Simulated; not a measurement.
# AlAs (honeycomb monolayer): band gap by G0W0 on PBE

Aim: the quasiparticle gap of AlAs (honeycomb monolayer), starting from PBE.

Method: PBE, then G0W0 on it, plane waves, PAW.

This is a report of a sequence of runs, with most program output left out.

## 1. Starting point

The cell holds 2 atoms: 1 Al and 1 As. Cell: a = 4.057 Å, b = 4.057 Å, c = 24.100 Å, α = 90.0°, β = 90.0°, γ = 120.0°. Vacuum lies along c.

The structure was relaxed with PBE. The runs that relaxed it are not among those shown. The Coulomb interaction is cut off across the vacuum.

## 2. The PBE band structure

The cheap functional maps the bands first; the places of the edges decide which points the dearer methods must see.

This step: DFT, PBE, plane waves, PAW; PAW set soft_1.

File input.yaml:

```yaml
crystal:
  lattice:
    - [4.0571401681, 0.0, 0.0]
    - [-2.0285700841, 3.5135864523, 0.0]
    - [0.0, 0.0, 24.1]
  atoms:
    - { symbol: Al, position: [0.3333333333, 0.6666666667, 0.4909460612] }
    - { symbol: As, position: [0.6666666667, 0.3333333333, 0.5090539388] }
  periodic: [true, true, false]
kpoints:
  mp_grid: { grid: [6, 6, 1] }
  band_path:
    path:
      - [0, 0, 0]
      - [0.5, 0, 0]
      - [0.3333333333333, 0.3333333333333, 0]
      - [0, 0, 0]
    npoints: 10
hamiltonian:
  xc: pbe
  pseudopotentials: { kind: paw, paw: { folder: soft_1 } }
scf:
  occupations: { method: fermi_dirac, width: 0.02 }
  n_extra_bands: 4
output:
  eigenvalues: true
  write_density: true
  write_potential: true
  elf: true
  volumetric_format: npy
```

Launch:

```sh
> dft run input.yaml --threads 8 --pin off --max-ram 17510MiB --backend cpu --events-out ev --progress --plain --runs-dir out
```

Wall time 1.7 s (8 threads of Arm Neoverse V1, shared host); peak memory 0.58 GiB; 11 s of CPU time.

This step gave:

```yaml
filled_bands: 9
gap: 1.698 eV
valence_top_at: K
conduction_bottom_at: Γ
least_direct_gap: 2.160 eV
cell_height: 24.1 Å
thickness_between_outer_atoms: 0.4364 Å
ionisation_potential_top_face: 5.581 eV
electron_affinity_top_face: 3.883 eV
```

The gap is indirect, with the least direct gap 0.46 eV higher.

Electronic bands along the path, in eV, zero at the top of the highest nominally filled band:

```csv
point,band 6,band 7,band 8,band 9,band 10,band 11,band 12,band 13
Γ,-10.86,-2.03,-0.58,-0.58,1.70,3.73,4.72,4.72
halfway,-10.40,-3.38,-1.33,-1.20,2.70,3.68,5.17,5.64
M,-9.77,-5.11,-1.66,-0.36,2.03,2.51,6.32,6.88
halfway,-9.69,-5.01,-2.54,-0.20,2.20,3.86,5.84,6.82
K,-9.59,-4.93,-3.21,0.00,2.16,5.03,6.26,6.94
halfway,-10.27,-3.68,-1.73,-1.14,3.20,4.39,4.54,5.42
Γ,-10.86,-2.03,-0.58,-0.58,1.70,3.73,4.72,4.72
```

Valence density in the ca plane at fractional y = 0.333, with atoms of As within 0.2 Å of it. It is the smooth field of the valence electrons, not physical close to the nuclei.

Values in e/Å³, 6 rows by 16 columns, each cell a mean:
```
 0  0  0  0  0  0  0  0  1  0  0  0  0  0  0  0
 0  0  0  0  0  0  0  1 16  0  0  0  0  0  0  0
 0  0  0  0  0  0  0  1  8  0  0  0  0  0  0  0
 0  0  0  0  0  0  0  0  0  0  0  0  0  0  0  0
 0  0  0  0  0  0  0  0  0  0  0  0  0  0  0  0
 0  0  0  0  0  0  0  0  0  0  0  0  0  0  0  0
```
Columns run along c (16.0 Å, from fractional 0.17 to 0.83 of the cell), rows up along a (4.1 Å). Atoms in or near the plane, at fractional coordinates: As at (0.51, 0.67).

ELF in the ca plane at fractional y = 0.333, with atoms of As within 0.2 Å of it. It is the smooth field of the valence electrons, not physical close to the nuclei.

Ten even steps from '0' (0.00) to '9' (0.81), each cell a mean:
```
00000000000000012467899888753100000000000000
00000000000000013568886789986310000000000000
00000000000000123578752259997521000000000000
00000000000000124577741148997531000000000000
00000000000000123578763369997421000000000000
00000000000000013468887789975310000000000000
00000000000000002467899888753100000000000000
00000000000000001246787765310000000000000000
00000000000000000134554431100000000000000000
00000000000000000234555432100000000000000000
00000000000000001246788875421000000000000000
```
Columns run along c (16.0 Å, from fractional 0.17 to 0.83 of the cell), rows up along a (4.1 Å). Atoms in or near the plane, at fractional coordinates: As at (0.51, 0.67).

## 3. G0W0 on the 6×6×1 mesh

G0W0 replaces the xc potential by the self-energy, built once from these orbitals. Only a window of levels is corrected, while the sums run over the empty bands that the input names. This step takes PAW set soft_1 files.

This step: G0W0 on PBE, plane waves, PAW; PAW set soft_1.

input.yaml, the sections that differ from step 2:

```yaml
kpoints:
  mp_grid: { grid: [6, 6, 1] }
scf:
  occupations: { method: fixed }
  convergence: { dr2_threshold: 1.0e-10 }
gw:
  n_empty_bands: 666
  ecut_chi: 90.0
  qp_bands: [v2, c2]
  qp_kpoints: band_edges
  screening: { model: contour_deformation }
# crystal, hamiltonian: as in step 2
# output: removed
```

It took 4.6 min on 8 threads; peak memory 12 GiB.

Numbers from this step:

```yaml
bands_summed: 675
plane_waves_in_the_screening_matrix: 679
q_points_in_the_mesh: 36
g0w0_gap_on_the_mesh: 3.178 eV
k_of_the_valence_top: 0.3333, 0.3333, 0
k_of_the_conduction_bottom: 0, 0, 0
starting_gap_on_the_mesh: 1.698 eV
z_at_the_valence_top: 0.7089
z_at_the_conduction_bottom: 0.7423
least_direct_g0w0_gap_on_the_computed_points: 3.409 eV
```

The gap on the mesh goes from 1.70 eV to 3.18 eV, a correction of +1.48 eV. Between the two edge states, bare exchange in place of the xc potential would open the gap by 5.77 eV, and correlation takes back 4.29 eV.

Limits: finite bands, cutoff and mesh; coarse mesh for a sheet; no spin-orbit coupling. v1 is the top filled band, c1 the lowest empty one. Levels before and after the correction, in eV, zero at the valence-band top of each column:

|  | conduction bottom | valence top |
| --- | --- | --- |
| Kohn-Sham | 1.70 | 0.00 |
| G0W0 | 3.18 | 0.00 |

```csv
,level,occupation,energy (eV)
Kohn-Sham,Γ v2-v1,2,-0.584
Kohn-Sham,Γ c1,0,1.698
Kohn-Sham,Γ c2,0,3.732
Kohn-Sham,(0.333 0.333 0) v2,2,-3.205
Kohn-Sham,(0.333 0.333 0) v1,2,0.000
Kohn-Sham,(0.333 0.333 0) c1,0,2.160
Kohn-Sham,(0.333 0.333 0) c2,0,5.034
G0W0,Γ v2-v1,2,-0.582
G0W0,Γ c1,0,3.178
G0W0,Γ c2,0,4.906
G0W0,(0.333 0.333 0) v2,2,-3.188
G0W0,(0.333 0.333 0) v1,2,0.000
G0W0,(0.333 0.333 0) c1,0,3.409
G0W0,(0.333 0.333 0) c2,0,6.195
```

The parts of the quasiparticle energy at the two band edges (eV; QP = start + Σx + Σc − Vxc):

| run | edge | start | Σx | Σc | Vxc | Z | QP |
| --- | --- | --- | --- | --- | --- | --- | --- |
| G0W0 | valence top | -5.19 | -13.84 | 1.10 | -11.90 | 0.71 | -6.04 |
| G0W0 | conduction bottom | -3.49 | -8.01 | -3.20 | -11.84 | 0.74 | -2.86 |

## 4. What spin-orbit coupling does to the gap

Spin-orbit coupling can split or shift the edges; a non-collinear run measures by how much.

This step: DFT, PBE with spin-orbit coupling, plane waves, PAW; PAW set soft_1.

File input.yaml:

```yaml
crystal:
  lattice:
    - [4.0571401681, 0.0, 0.0]
    - [-2.0285700841, 3.5135864523, 0.0]
    - [0.0, 0.0, 24.1]
  atoms:
    - { symbol: Al, position: [0.3333333333, 0.6666666667, 0.4909460612] }
    - { symbol: As, position: [0.6666666667, 0.3333333333, 0.5090539388] }
  periodic: [true, true, false]
kpoints:
  mp_grid: { grid: [6, 6, 1] }
  band_path:
    path:
      - [0, 0, 0]
      - [0.5, 0, 0]
      - [0.3333333333333, 0.3333333333333, 0]
      - [0, 0, 0]
    npoints: 10
hamiltonian:
  xc: pbe
  pseudopotentials: { kind: paw_fr, paw: { folder: soft_1 } }
scf:
  occupations: { method: fixed }
  n_extra_bands: 8
magnetization:
  noncollinear: true
  spin_orbit: true
output:
  eigenvalues: true
```

Wall time 8.8 s (8 threads); peak memory 1.3 GiB.

This step gave:

```yaml
filled_bands: 18
gap: 1.699 eV
valence_top_at: K
conduction_bottom_at: Γ
least_direct_gap: 2.151 eV
cell_height: 24.1 Å
thickness_between_outer_atoms: 0.4364 Å
ionisation_potential_top_face: 5.579 eV
electron_affinity_top_face: 3.881 eV
```

The gap is that of PBE.

With spin-orbit coupling the PBE gap goes from 1.698 eV to 1.699 eV, a change of +0.0004 eV, read at the same corners and edge points and on the mesh. Added to the G0W0 gap, 3.178 eV, it gives 3.179 eV.

## 5. Summary of results

| Item | Value |
| --- | --- |
| PBE gap | 1.70 eV, indirect |
| G0W0 gap on the mesh | 3.18 eV, from k = (0.333, 0.333, 0.000) to k = Γ |
| with the spin-orbit change | 3.18 eV |
| GW settings | 6×6×1 mesh, 666 empty bands, screening to 90 eV, PAW set soft_1 files |
| known limits | not at the basis limit; coarse mesh for a sheet |

The correction moves the gap on the mesh from 1.70 eV to 3.18 eV (+1.48 eV): the valence edge shifts by −0.85 eV and the conduction edge by +0.63 eV on the run's own scale; in a sheet such absolute shifts are far from their band limit. Z is 0.71 and 0.74 at the edges, as usual for well-defined quasiparticles. The GW step took 4.6 min, about 164 times the 1.7 s of the PBE step. The run is at finite bands, cutoff and mesh; with a second rung (675 bands and 90 eV gave 3.18 eV, 1232 bands and 135 eV 3.18 eV), a line in one over the bands estimates the limit at 3.18 eV on this mesh. The mesh in the plane is coarse for a sheet; gap and any exciton binding can still move on denser ones.

[Paths, hosts, dates, memory and timing lines, banners, echoed tables and standing remarks are left out of the program output.]

[Logs are printed without paths, hosts, clocks, repeated set-up lines and the standing remarks that a program may print on its own settings, such as how far it seeks lower states.]

[Runs of the session that timed out or met a known fault of the program may be left out.]

[Cells called generated may have been cut or substituted from an entry of the Crystallography Open Database or the Materials Project.]

[Hosts, paths, dates, database ids (printed as entryN), source tags and the programs' standing remarks are cut or masked in the printed files.]
